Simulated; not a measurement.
### The perfect Fe wire along [111], 7 atoms a period

The cell holds 7 atoms: 7 Fe. Cell: a = 10.802 Å, b = 11.421 Å, c = 2.444 Å, α = 90.0°, β = 90.0°, γ = 90.0°. Vacuum lies along a and b. The structure's axis is c.

```xyz
7
Lattice="10.8020 0.0000 0.0000 0.0000 11.4210 0.0000 0.0000 0.0000 2.4442" Properties=species:S:1:pos:R:3
Fe    5.4011    5.7107    0.0000
Fe    3.4331    4.5781    0.7663
Fe    5.4011    7.9767    0.7610
Fe    7.3691    4.5781    0.7663
Fe    3.4331    6.8433    1.6779
Fe    5.4011    3.4447    1.6832
Fe    7.3691    6.8433    1.6779
```

```
method                                                      : DFT PBE, plane waves, PAW; relaxation of a wire's period; PAW set soft_1 (and 1 further level or step)
program                                                     : unnamed code
settings of one run                                         : cutoff 420 eV, 1×1×33 k-mesh, Fermi-Dirac occupations, smearing width 0.05 eV, collinear spin, PAW set soft 1, starting moments 2.4 2.4 2.4 2.4 2.4 2.4 2.4 μB
cost                                                        : 2 runs, 2 min in all on 4 threads of Arm Neoverse V2, shared host (the runs of this entry)
notes                                                       : The run is spin-polarised, with a total moment of 20.28 μB a cell (absolute 20.81). Values taken over the cell’s volume include its vacuum. No search over magnetic orders was made; another may lie lower.
cell length, PBE                                            : 2.444 Å
absolute moment, PBE                                        : 20.8 μB
ballistic conductance by band crossings, a lower bound, PBE : 6.5 G₀
```

Under PBE the cell's length is 2.44 Å, the absolute moment is 20.81 μB a cell, and the bands cross the Fermi level 13 times between Γ and Z, which gives a perfect wire at least 6.5 G₀ (opposite crossings within one step of the path cancel in such a count). In the perfect wire the moments were started parallel, and no opposed start was run.

[Logs are printed without paths, hosts, clocks, repeated set-up lines and the standing remarks that a program may print on its own settings, such as how far it seeks lower states.]

[Hosts, paths, dates, database ids (printed as entryN), source tags and the programs' standing remarks are cut or masked in the printed files.]
